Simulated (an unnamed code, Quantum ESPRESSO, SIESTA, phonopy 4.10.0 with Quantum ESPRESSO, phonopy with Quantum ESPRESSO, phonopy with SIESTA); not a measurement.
# LiBi3 (Pm-3m): zone-centre modes from displaced atoms

Is this structure of LiBi3 (Pm-3m) stable at the zone centre?

Program: Quantum ESPRESSO 7.5. Level of theory: DFT PBE, scalar-relativistic, plane waves, SSSP efficiency pseudopotentials (first level). Results are calculated unless marked as measured.

The structure was built from a prototype and need not be the compound's stable phase.

### Step 1. Set-up

It takes space group Pm-3m (No. 221, cubic). Conventional cell: a = 4.783 Å, b = 4.783 Å, c = 4.783 Å, α = 90.00°, β = 90.00°, γ = 90.00°. Nearest to Li lie 12 Bi at 3.38 Å. Nearest to Bi lie 4 Li at 3.38 Å and 8 Bi at 3.38 Å. Farther neighbours are not listed.

### Step 2. A first look

A cheap run with smearing and empty bands tells whether the crystal has a gap, which sets the smearing width and the k meshes later on.

This step: DFT PBE, scalar-relativistic, plane waves, PAW; PAW set soft_1 (unnamed code).

File input.yaml:

```yaml
crystal:
  lattice:
    - [4.78327513, 0.0, 0.0]
    - [0.0, 4.78327513, 0.0]
    - [0.0, 0.0, 4.78327513]
  atoms:
    - { symbol: Li, position: [0.0, 0.0, 0.0] }
    - { symbol: Bi, position: [0.0, 0.5, 0.5] }
    - { symbol: Bi, position: [0.5, 0.0, 0.5] }
    - { symbol: Bi, position: [0.5, 0.5, 0.0] }
kpoints:
  mp_grid: { grid: [4, 4, 4] }
hamiltonian:
  xc: pbe
  pseudopotentials: { kind: paw, paw: { folder: soft_1 } }
scf:
  occupations: { method: gaussian, width: 0.1 }
output:
  forces: true
  stress: true
  eigenvalues: true
```

On the command line:

```sh
$ dft run input.yaml --threads 4 --pin off --max-ram 9216MiB --backend cpu --events-out ev --progress --plain --runs-dir out
```

Numbers of over 12 decimals in the logs are rounded to 6 here.

Output:

```text
Engine: dft, aarch64-unknown-linux-gnu
Pseudopotentials: kind: paw
Pseudopotential: Li, paw, valence charge 3, recommended cutoff 420 eV (normal), soft_1/Li.paw
Pseudopotential: Bi, paw, valence charge 15, recommended cutoff 420 eV (normal), soft_1/Bi.paw
Functional definition: PBE
  parameter kappa = 0.804
  parameter beta = 0.066725
  exchange = pbe_x(kappa = kappa, mu = beta*pi^2/3)
  correlation = pbe_c(beta = beta)
Crystal: 4 atoms, lattice volume = 109.440 Å³
Basis set: ecut = 420 eV, 2103 PW (Γ), exchange–correlation on 64×64×64 points (8 copies of the dense FFT grid, shifted against one another)
Bands: 29, of which v1, the nominal top of the filled ones, is band 24 counted from 1 (23 counted from 0)
Symmetry: 48 space group operations
Space group: Pm-3m (ITA 221), of the structure as read, at distance tolerance 4.8e-5 Å
k-points: 10 of 64
Non-local potential: Li, projectors of the file, l = 0: 3, l = 1: 2, l = 2: 1
[...]
Σ components = -37402.608080   (vs F -37402.608080, Δ=0.00e0)
--- Forces (eV/Å), atoms counted from 1 ---
  atom   1  Li    -0.00000000    -0.00000000     0.00000000
  atom   2  Bi     0.00000000    -0.00000000    -0.00000000
  atom   3  Bi     0.00000000    -0.00000000    -0.00000000
  atom   4  Bi     0.00000000     0.00000000    -0.00000000
  max |Σ_I F_I| component: 1.03e-28 eV/Å
--- Stress (GPa, compression-positive) ---
        3.848209       0.000000       0.000000
        0.000000       3.848209       0.000000
        0.000000       0.000000       3.848209
  P = ⅓ Tr σ = 3.8482 GPa (38.482 kbar)
--- Band table (eV; the first three rows and the last of 10) ---
  k-point 0: bands = [... 20 lower, 6.4914, 6.4914, 11.4436, 11.5185, 11.5185, 11.5185, 13.1667, 13.1667, ... 1 higher]
  k-point 1: bands = [... 20 lower, 6.9244, 7.4625, 10.4663, 10.5631, 10.5631, 11.5414, 12.4076, 12.9476, ... 1 higher]
  k-point 2: bands = [... 20 lower, 7.7017, 8.7133, 9.2394, 9.2394, 9.7627, 9.9864, 13.2801, 13.2801, ... 1 higher]
  k-point 9: bands = [... 20 lower, 6.0193, 6.0193, 6.0193, 11.1164, 14.7041, 14.7041, 15.1649, 15.1649, ... 1 higher]
[key lines of the parts left out:]
SCF converged after 8 iterations
Free energy (F): -37402.608080 eV
Fermi energy:    10.483570 eV
```

It took 0.85 s on 4 threads of Arm Neoverse V1, shared host; peak memory 0.41 GiB; 2.5 s of CPU time.

Worked out from the results:

```
pressure          : 3.848 GPa
volume per atom   : 27.36 Å³
gap on the k-mesh : 0 eV
```

No gap opens on this mesh, so smearing is kept; the start stands at 3.8 GPa.

### Step 3. The level's own cell, Quantum ESPRESSO PBE

A level has its own equilibrium cell, which is sought here. Plane waves with SSSP efficiency potentials: the basis doesn't move with the atoms and converges with the cutoff.

This step: DFT PBE, scalar-relativistic, plane waves, SSSP efficiency pseudopotentials (Quantum ESPRESSO 7.5).

File relax.py:

```python
import os
import numpy as np
from ase.io import read, write
from ase.calculators.espresso import Espresso, EspressoProfile
from ase.constraints import FixSymmetry
from ase.optimize import BFGS
from ase.filters import FrechetCellFilter

def calculator(label):
    return Espresso(profile=EspressoProfile(command='mpirun -n 4 pw.x -nk 4', pseudo_dir=os.path.abspath('pseudo')), directory=label,
                    pseudopotentials={'Li': 'Li.upf', 'Bi': 'Bi.upf'}, kpts=(10, 10, 10),
                    input_data=dict(ecutwfc=81.0, ecutrho=648.0, occupations='smearing', smearing='fd', degauss=0.00735, conv_thr=1e-10,
                                    mixing_beta=0.7, electron_maxstep=200, tprnfor=True, tstress=True, disk_io='none'))

atoms = read('POSCAR')
atoms.set_constraint(FixSymmetry(atoms, symprec=1e-3))
atoms.calc = calculator('relax')
opt = BFGS(FrechetCellFilter(atoms), trajectory='relax.traj')
if not opt.run(fmax=0.002, steps=80):
    raise RuntimeError('relaxation not converged')
print('cell', atoms.cell.cellpar().round(4), 'volume per atom', round(atoms.get_volume() / len(atoms), 4))
```

File POSCAR:

```
Li Bi
 1.0000000000000000
     4.7832751299999998    0.0000000000000000    0.0000000000000000
     0.0000000000000000    4.7832751299999998    0.0000000000000000
     0.0000000000000000    0.0000000000000000    4.7832751299999998
 Li  Bi 
   1   3
Direct
  0.0000000000000000  0.0000000000000000  0.0000000000000000
  0.0000000000000000  0.5000000000000000  0.5000000000000000
  0.5000000000000000  0.0000000000000000  0.5000000000000000
  0.5000000000000000  0.5000000000000000  0.0000000000000000
```

On the command line:

```sh
$ python relax.py
```

Output:

```text
[clock times left out]
Step          Energy          fmax
BFGS:    0    -7759.655098        0.561123
BFGS:    1    -7759.668121        0.505142
BFGS:    2    -7759.727807        0.038341
BFGS:    3    -7759.728320        0.002600
BFGS:    4    -7759.728330        0.000241
cell [ 4.8881  4.8881  4.8881 90.     90.     90.    ] volume per atom 29.1987
```

The steps of the relaxation:

| step | energy less that of the first step (eV) | volume (Å³) |
| --- | --- | --- |
| 1 | 0.0000 | 109.44 |
| 2 | -0.0130 | 110.10 |
| 3 | -0.0727 | 116.24 |
| 4 | -0.0732 | 116.76 |
| 5 | -0.0732 | 116.79 |

| conventional cell, symmetrised | before | after | change |
| --- | --- | --- | --- |
| a (Å) | 4.783 | 4.888 | +2.2 % |
| b (Å) | 4.783 | 4.888 | +2.2 % |
| c (Å) | 4.783 | 4.888 | +2.2 % |
| volume (Å³/atom) | 27.36 | 29.20 | +6.7 % |

The relaxed structure:

```cif
data_structure
_symmetry_space_group_name_H-M 'P 1'
_symmetry_Int_Tables_number 1
_cell_length_a 4.8881
_cell_length_b 4.8881
_cell_length_c 4.8881
_cell_angle_alpha 90.000
_cell_angle_beta 90.000
_cell_angle_gamma 90.000
_cell_volume 116.79
loop_
_atom_site_label
_atom_site_type_symbol
_atom_site_fract_x
_atom_site_fract_y
_atom_site_fract_z
_atom_site_occupancy
Li1 Li 0.00000 0.00000 0.00000 1
Bi2 Bi 0.00000 0.50000 0.50000 1
Bi3 Bi 0.50000 0.00000 0.50000 1
Bi4 Bi 0.50000 0.50000 0.00000 1
```

Numbers from this step:

* volume per atom: 29.20 Å³

The cutoff is raised for this step, since the stress converges more slowly than the forces and a low one would shrink the cell.

### Step 4. Displaced cells, Quantum ESPRESSO PBE (own cell)

At the zone centre all cells move alike, so single atoms of the unit cell are moved, by 0.01 Å along the few directions that symmetry leaves unlike.

File forces.py:

```python
import os
import numpy as np
from ase.io import read, write
from ase.calculators.espresso import Espresso, EspressoProfile
from glob import glob

def calculator(label):
    return Espresso(profile=EspressoProfile(command='mpirun -n 4 pw.x -nk 4', pseudo_dir=os.path.abspath('pseudo')), directory=label,
                    pseudopotentials={'Li': 'Li.upf', 'Bi': 'Bi.upf'}, kpts=(10, 10, 10),
                    input_data=dict(ecutwfc=60.0, ecutrho=480.0, occupations='smearing', smearing='fd', degauss=0.00735, conv_thr=1e-10,
                                    mixing_beta=0.7, electron_maxstep=200, tprnfor=True, tstress=False, disk_io='none'))

forces = []
for name in sorted(glob('POSCAR-*')):
    atoms = read(name, format='vasp')
    atoms.calc = calculator(name.replace('POSCAR', 'disp'))
    forces.append(atoms.get_forces())
    print(name, 'energy', round(atoms.get_potential_energy(), 6), 'eV  largest force', round(float(abs(forces[-1]).max()), 5), 'eV/A', flush=True)
np.save('forces.npy', np.array(forces))
```

File POSCAR:

```
Li Bi
 1.0000000000000000
     4.8881109999999994    0.0000000000000000    0.0000000000000000
     0.0000000000000000    4.8881109999999994    0.0000000000000000
     0.0000000000000000    0.0000000000000000    4.8881109999999994
 Li  Bi 
   1   3
Direct
  0.0000000000000000  0.0000000000000000  0.0000000000000000
  0.0000000000000000  0.5000000000000000  0.5000000000000000
  0.5000000000000000  0.0000000000000000  0.5000000000000000
  0.5000000000000000  0.5000000000000000  0.0000000000000000
```

File displace.py:

```python
import phonopy
from phonopy.interface.calculator import read_crystal_structure, write_supercells_with_displacements

cell, info = read_crystal_structure('POSCAR', interface_mode='vasp')
ph = phonopy.Phonopy(cell, supercell_matrix=[1, 1, 1], primitive_matrix='P')
ph.generate_displacements(distance=0.01)
write_supercells_with_displacements('vasp', ph.supercell, ph.supercells_with_displacements)
ph.save('phonopy_disp.yaml')
print(len(ph.supercells_with_displacements), 'displaced supercells of', len(ph.supercell), 'atoms')
```

On the command line:

```sh
$ python displace.py
$ python forces.py
```

Output:

```text
POSCAR-001 energy -7759.712942 eV  largest force 0.00262 eV/A
POSCAR-002 energy -7759.712869 eV  largest force 0.01664 eV/A
```

The largest force components lie between 0.0026 and 0.017 eV/Å; forces this small want a tight SCF. The forces are taken at 60 Ry, well under the cutoff of the relaxation, so they carry a larger basis error.

### Step 5. Force constants by phonopy, Quantum ESPRESSO PBE (own cell)

Forces over shifts give the constants, symmetry fills in the rest, and the drift of the forces is removed so that the acoustic modes vanish at Γ.

File phonons.py:

```python
import numpy as np
import phonopy

ph = phonopy.load('phonopy_disp.yaml', produce_fc=False, is_nac=False)
f = np.load('forces.npy')
ph.forces = f - f.mean(axis=1, keepdims=True)
ph.produce_force_constants()
ph.symmetrize_force_constants()
ph.run_qpoints([[0, 0, 0]])
print('THz', np.round(ph.qpoints.frequencies[0], 3))
ph.set_irreps([0, 0, 0], degeneracy_tolerance=0.05)
ph.show_irreps()
```

On the command line:

```sh
$ python phonons.py
```

Output:

```text
THz [-0.     0.     0.     0.815  0.815  0.815  1.778  1.778  1.778  3.173
  3.173  3.173]

-------------------------------
  Irreducible representations
-------------------------------
q-point: [0. 0. 0.]
Point group: m-3m
Point group at q-point: m-3m

Original rotation matrices:

     1         2         3         4         5         6
 --------  --------  --------  --------  --------  --------
  1  0  0  -1  0  0   0 -1  0   0  1  0  -1  0  0   1  0  0
  0  1  0   0 -1  0   1  0  0  -1  0  0   0 -1  0   0  1  0
  0  0  1   0  0 -1   0  0  1   0  0 -1   0  0  1   0  0 -1

     7         8         9        10        11        12
 --------  --------  --------  --------  --------  --------
  0  1  0   0 -1  0   1  0  0  -1  0  0   0 -1  0   0  1  0
 -1  0  0   1  0  0   0 -1  0   0  1  0  -1  0  0   1  0  0
  0  0  1   0  0 -1   0  0 -1   0  0  1   0  0 -1   0  0  1

    13        14        15        16        17        18
 --------  --------  --------  --------  --------  --------
 -1  0  0   1  0  0   0  1  0   0 -1  0   0  0  1   0  0 -1
  0  1  0   0 -1  0   1  0  0  -1  0  0   1  0  0  -1  0  0
  0  0 -1   0  0  1   0  0 -1   0  0  1   0  1  0   0 -1  0

    19        20        21        22        23        24
 --------  --------  --------  --------  --------  --------
  0  0  1   0  0 -1   0  0  1   0  0 -1   0  0  1   0  0 -1
  0 -1  0   0  1  0  -1  0  0   1  0  0   0  1  0   0 -1  0
  1  0  0  -1  0  0   0 -1  0   0  1  0  -1  0  0   1  0  0

    25        26        27        28        29        30
 --------  --------  --------  --------  --------  --------
  0  0 -1   0  0  1   0  0 -1   0  0  1   0  0 -1   0  0  1
  1  0  0  -1  0  0   0 -1  0   0  1  0  -1  0  0   1  0  0
  0 -1  0   0  1  0  -1  0  0   1  0  0   0  1  0   0 -1  0

    31        32        33        34        35        36
 --------  --------  --------  --------  --------  --------
  0  0 -1   0  0  1   0  1  0   0 -1  0   1  0  0  -1  0  0
[...]
37        38        39        40        41        42
 --------  --------  --------  --------  --------  --------
[...]
43        44        45        46        47        48
 --------  --------  --------  --------  --------  --------
[...]
Transformation matrix:

 1.000  0.000  0.000
 0.000  1.000  0.000
 0.000  0.000  1.000

Rotation matrices after transformation matrix:

     E         i        C4        S4       C4^2       sgh
 --------  --------  --------  --------  --------  --------
[...]
C4        S4       C4^2       sgh       C2        sgd
 --------  --------  --------  --------  --------  --------
[...]
C4^2       sgh       C2        sgd       C3        S6
 --------  --------  --------  --------  --------  --------
[...]
C2        sgd       C3        S6        C4        S4
 --------  --------  --------  --------  --------  --------
[...]
C3        S6        C2        sgd       C3        S6
 --------  --------  --------  --------  --------  --------
[...]
C4        S4        C3        S6        C4        S4
 --------  --------  --------  --------  --------  --------
[...]
0  1  0   0 -1  0   0  0  1   0  0 -1   0  0  1   0  0 -1
  1  0  0  -1  0  0   1  0  0  -1  0  0   0 -1  0   0  1  0

    C3        S6        C2        sgd       C3        S6
 --------  --------  --------  --------  --------  --------
  0 -1  0   0  1  0  -1  0  0   1  0  0   0 -1  0   0  1  0
  0  0  1   0  0 -1   0  0  1   0  0 -1   0  0 -1   0  0  1
 -1  0  0   1  0  0   0  1  0   0 -1  0   1  0  0  -1  0  0

    C2        sgd       C3        S6        C4        S4
 --------  --------  --------  --------  --------  --------
 -1  0  0   1  0  0   0  1  0   0 -1  0   1  0  0  -1  0  0
  0  0 -1   0  0  1   0  0 -1   0  0  1   0  0 -1   0  0  1
  0 -1  0   0  1  0  -1  0  0   1  0  0   0  1  0   0 -1  0

Character table:

  1 (  -0.000): T1u
    ( 3,   0.0) ( 3, 180.0) ( 1,   0.0) ( 1, 180.0) ( 1, 180.0) ( 1,   0.0)
    ( 1,   0.0) ( 1, 180.0) ( 1, 180.0) ( 1,   0.0) ( 1, 180.0) ( 1,   0.0)
    ( 1, 180.0) ( 1,   0.0) ( 1, 180.0) ( 1,   0.0) ( 0,   0.0) ( 0,   0.0)
    ( 1, 180.0) ( 1,   0.0) ( 0,   0.0) ( 0,   0.0) ( 1,   0.0) ( 1, 180.0)
    ( 0,   0.0) ( 0,   0.0) ( 1, 180.0) ( 1,   0.0) ( 0,   0.0) ( 0,   0.0)
    ( 1,   0.0) ( 1, 180.0) ( 0,   0.0) ( 0,   0.0) ( 1,   0.0) ( 1, 180.0)
    ( 0,   0.0) ( 0,   0.0) ( 1, 180.0) ( 1,   0.0) ( 0,   0.0) ( 0,   0.0)
    ( 1, 180.0) ( 1,   0.0) ( 0,   0.0) ( 0,   0.0) ( 1,   0.0) ( 1, 180.0)

  4 (   0.815): T2u
    ( 3,   0.0) ( 3, 180.0) ( 1, 180.0) ( 1,   0.0) ( 1, 180.0) ( 1,   0.0)
    ( 1, 180.0) ( 1,   0.0) ( 1, 180.0) ( 1,   0.0) ( 1,   0.0) ( 1, 180.0)
    ( 1, 180.0) ( 1,   0.0) ( 1,   0.0) ( 1, 180.0) ( 0,   0.0) ( 0,   0.0)
    ( 1,   0.0) ( 1, 180.0) ( 0,   0.0) ( 0,   0.0) ( 1, 180.0) ( 1,   0.0)
    ( 0,   0.0) ( 0,   0.0) ( 1,   0.0) ( 1, 180.0) ( 0,   0.0) ( 0,   0.0)
    ( 1, 180.0) ( 1,   0.0) ( 0,   0.0) ( 0,   0.0) ( 1, 180.0) ( 1,   0.0)
    ( 0,   0.0) ( 0,   0.0) ( 1,   0.0) ( 1, 180.0) ( 0,   0.0) ( 0,   0.0)
    ( 1,   0.0) ( 1, 180.0) ( 0,   0.0) ( 0,   0.0) ( 1, 180.0) ( 1,   0.0)

  7 (   1.778): T1u
[...]
10 (   3.173): T1u
    ( 3,   0.0) ( 3, 180.0) ( 1,   0.0) ( 1, 180.0) ( 1, 180.0) ( 1,   0.0)
    ( 1,   0.0) ( 1, 180.0) ( 1, 180.0) ( 1,   0.0) ( 1, 180.0) ( 1,   0.0)
    ( 1, 180.0) ( 1,   0.0) ( 1, 180.0) ( 1,   0.0) ( 0,   0.0) ( 0,   0.0)
    ( 1, 180.0) ( 1,   0.0) ( 0,   0.0) ( 0,   0.0) ( 1,   0.0) ( 1, 180.0)
    ( 0,   0.0) ( 0,   0.0) ( 1, 180.0) ( 1,   0.0) ( 0,   0.0) ( 0,   0.0)
    ( 1,   0.0) ( 1, 180.0) ( 0,   0.0) ( 0,   0.0) ( 1,   0.0) ( 1, 180.0)
    ( 0,   0.0) ( 0,   0.0) ( 1, 180.0) ( 1,   0.0) ( 0,   0.0) ( 0,   0.0)
    ( 1, 180.0) ( 1,   0.0) ( 0,   0.0) ( 0,   0.0) ( 1,   0.0) ( 1, 180.0)
```

Worked out from the results:

```
highest optical zone-centre mode (no LO-TO term) : 105.8 cm⁻¹
lowest optical zone-centre mode                  : 27.2 cm⁻¹
```

No LO-TO term; unit eigenvectors of the mass-weighted matrix. The modes at Γ (shares of kinetic energy by element, %):

| mode | frequency (cm⁻¹) | symmetry | Li % | Bi % |
| --- | --- | --- | --- | --- |
| 1 | 0.0 | T1u | 1 | 99 |
| 2 | 0.0 | T1u | 1 | 99 |
| 3 | 0.0 | T1u | 1 | 99 |
| 4 | 27.2 | T2u | 0 | 100 |
| 5 | 27.2 | T2u | 0 | 100 |
| 6 | 27.2 | T2u | 0 | 100 |
| 7 | 59.3 | T1u | 19 | 81 |
| 8 | 59.3 | T1u | 19 | 81 |
| 9 | 59.3 | T1u | 19 | 81 |
| 10 | 105.8 | T1u | 80 | 20 |
| 11 | 105.8 | T1u | 80 | 20 |
| 12 | 105.8 | T1u | 80 | 20 |

Displacements in mode 6 (27.2 cm⁻¹), the largest set to 1:
```
Li1  0.00  0.00  0.00
Bi2  0.00  0.03 -0.06
Bi3 -1.00  0.00  0.06
Bi4  1.00 -0.03  0.00
```

Displacements in mode 12 (105.8 cm⁻¹), the largest set to 1:
```
Li1  0.00  0.03  1.00
Bi2  0.00  0.00 -0.05
Bi3  0.00  0.00 -0.05
Bi4  0.00  0.00  0.06
```

The lowest optical mode at Γ lies at 27 cm⁻¹.

### Step 6. What came out

| Quantity | Value |
| --- | --- |
| space group after relaxation | Pm-3m |
| highest optical zone-centre mode (no LO-TO term) (first level) | 105.8 cm⁻¹ |

What this shows: With Quantum ESPRESSO PBE the optical modes of LiBi3 at the zone centre run from 27 to 106 cm⁻¹, so it is stable at Γ. Run on this crystal but set aside and not shown: SIESTA PBE TZP (a faulty published potential; it missed the first level by 64 % in the root mean square). Left out of this account: PBE with numerical atomic orbitals (TZP), PseudoDojo NC converted to PSML, since a potential file or the pair correction is known to be faulty here. What is said of the levels holds for those shown. These are harmonic frequencies at zero temperature: anharmonic shifts and linewidths and thermal expansion are left out. Spin-orbit coupling is left out, which can matter for the heavy elements here. In a metal the frequencies hang on the k mesh and the smearing, most of all near Kohn anomalies. The structure is a hypothetical one, built on a prototype.

[Host names and launcher messages were left out of these logs when they were recorded.]

[Logs are printed without paths, hosts, clocks, repeated set-up lines and the standing remarks that a program may print on its own settings, such as how far it seeks lower states.]

[Hosts, paths, dates, database ids (printed as entryN), source tags and the programs' standing remarks are cut or masked in the printed files.]
